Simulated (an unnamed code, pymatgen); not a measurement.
# Powder patterns of LaBeSi₃ with pymatgen

Aim: the powder lines of LaBeSi3, from the structure by a short script. The structure is made up (other elements in a known structure type) and was relaxed with DFT (r2SCAN) in that symmetry; it need not be stable.

Library: pymatgen 2026.9.24; kinematic powder neutron diffraction, constant wavelength, bound coherent scattering lengths of natural elements, Lorentz factor 1/(sin² θ cos θ), nuclear scattering alone.

## Run 1: neutrons of λ = 2.0775 Å

File sample.cif:

```cif
data_sample
_cell_length_a 4.40431
_cell_length_b 4.40431
_cell_length_c 9.03218
_cell_angle_alpha 90.0000
_cell_angle_beta 90.0000
_cell_angle_gamma 90.0000
_space_group_name_H-M_alt 'I4mm'
_space_group_IT_number 107
loop_
_space_group_symop_operation_xyz
  'x,y,z'
  '-y,x,z'
  '-x,-y,z'
  'y,-x,z'
  '-x,y,z'
  'y,x,z'
  'x,-y,z'
  '-y,-x,z'
  'x+1/2,y+1/2,z+1/2'
  '-y+1/2,x+1/2,z+1/2'
  '-x+1/2,-y+1/2,z+1/2'
  'y+1/2,-x+1/2,z+1/2'
  '-x+1/2,y+1/2,z+1/2'
  'y+1/2,x+1/2,z+1/2'
  'x+1/2,-y+1/2,z+1/2'
  '-y+1/2,-x+1/2,z+1/2'
loop_
_atom_site_label
_atom_site_type_symbol
_atom_site_fract_x
_atom_site_fract_y
_atom_site_fract_z
_atom_site_occupancy
  La1 La 0.000000 0.000000 0.01998 1
  Si1 Si 0.000000 0.500000 0.27022 1
  Si2 Si 0.000000 0.000000 0.39660 1
  Be1 Be 0.500000 0.500000 0.16139 1
```

Contents of run.py:

```python
from pymatgen.analysis.diffraction.neutron import NDCalculator
from pymatgen.io.cif import CifParser

s = CifParser("sample.cif", occupancy_tolerance=1.01).parse_structures(primitive=False)[0]
print(s.composition.formula, "|", len(s), "sites | density %.3f g/cm^3" % s.density)
calc = NDCalculator(wavelength=2.0775, debye_waller_factors={"La": 0.25, "Si": 0.5, "Be": 0.63})
pat = calc.get_pattern(s, two_theta_range=(0, 130))
print("two_theta,d_spacing,intensity,reflections")
for tt, d, i, hkls in zip(pat.x, pat.d_hkls, pat.y, pat.hkls):
    if i < 0.5:
        continue
    print(f"{tt:.3f},{d:.4f},{i:.2f}," + " ".join("(" + " ".join(map(str, h["hkl"])) + ")x%d" % h["multiplicity"] for h in hkls))
```

```console
$ python run.py
```

```text
La2 Be2 Si6 | 10 sites | density 4.401 g/cm^3
two_theta,d_spacing,intensity,reflections
26.595,4.5161,3.45,(0 0 2)x2
30.424,3.9587,7.47,(1 0 1)x8
38.968,3.1143,33.37,(1 1 0)x4
47.802,2.5638,78.11,(1 1 2)x8
49.407,2.4855,100.00,(1 0 3)x8
54.777,2.2580,2.54,(0 0 4)x2
56.289,2.2022,99.80,(2 0 0)x4
63.308,1.9794,2.74,(2 0 2)x8
65.336,1.9244,3.80,(2 1 1)x16
69.252,1.8281,23.80,(1 1 4)x8
76.854,1.6713,31.43,(1 0 5)x8
78.131,1.6483,98.41,(2 1 3)x16
82.428,1.5765,5.77,(2 0 4)x8
83.684,1.5572,56.32,(2 2 0)x4
87.265,1.5054,0.79,(0 0 6)x2
89.759,1.4721,1.64,(2 2 2)x8
91.587,1.4491,1.23,(3 0 1)x8
96.459,1.3928,17.36,(3 1 0)x8
100.066,1.3553,52.18,(1 1 6)x8
102.566,1.3313,47.94,(2 1 5)x16
102.609,1.3309,57.05,(3 1 2)x16
103.846,1.3196,37.97,(3 0 3)x8
108.254,1.2819,4.84,(2 2 4)x8
113.409,1.2427,2.75,(2 0 6)x8
114.043,1.2383,1.13,(1 0 7)x8
118.209,1.2105,2.20,(3 2 1)x16
122.393,1.1854,29.19,(3 1 4)x16
```

Time and hardware: 1.1 s on 4 threads of Arm Neoverse V2 (shared host), peak memory 0.16 GiB.

27 lines are printed; the strongest is 103 at 49.41° (d = 2.486 Å).

**Reading.** The cell of run 1 is tetragonal, I4mm. All indices obey h+k+l=2n, so the lattice is body-centred (I). The space group sets no further condition on zones or rows. Absences alone leave I4, I-4, I4/m, I422, I4mm, I-4m2, I-42m and I4/mmm; intensities must choose among them.

[Logs are printed without paths, hosts, clocks, repeated set-up lines and the standing remarks that a program may print on its own settings, such as how far it seeks lower states.]

[A formula made up here can match a known compound.]
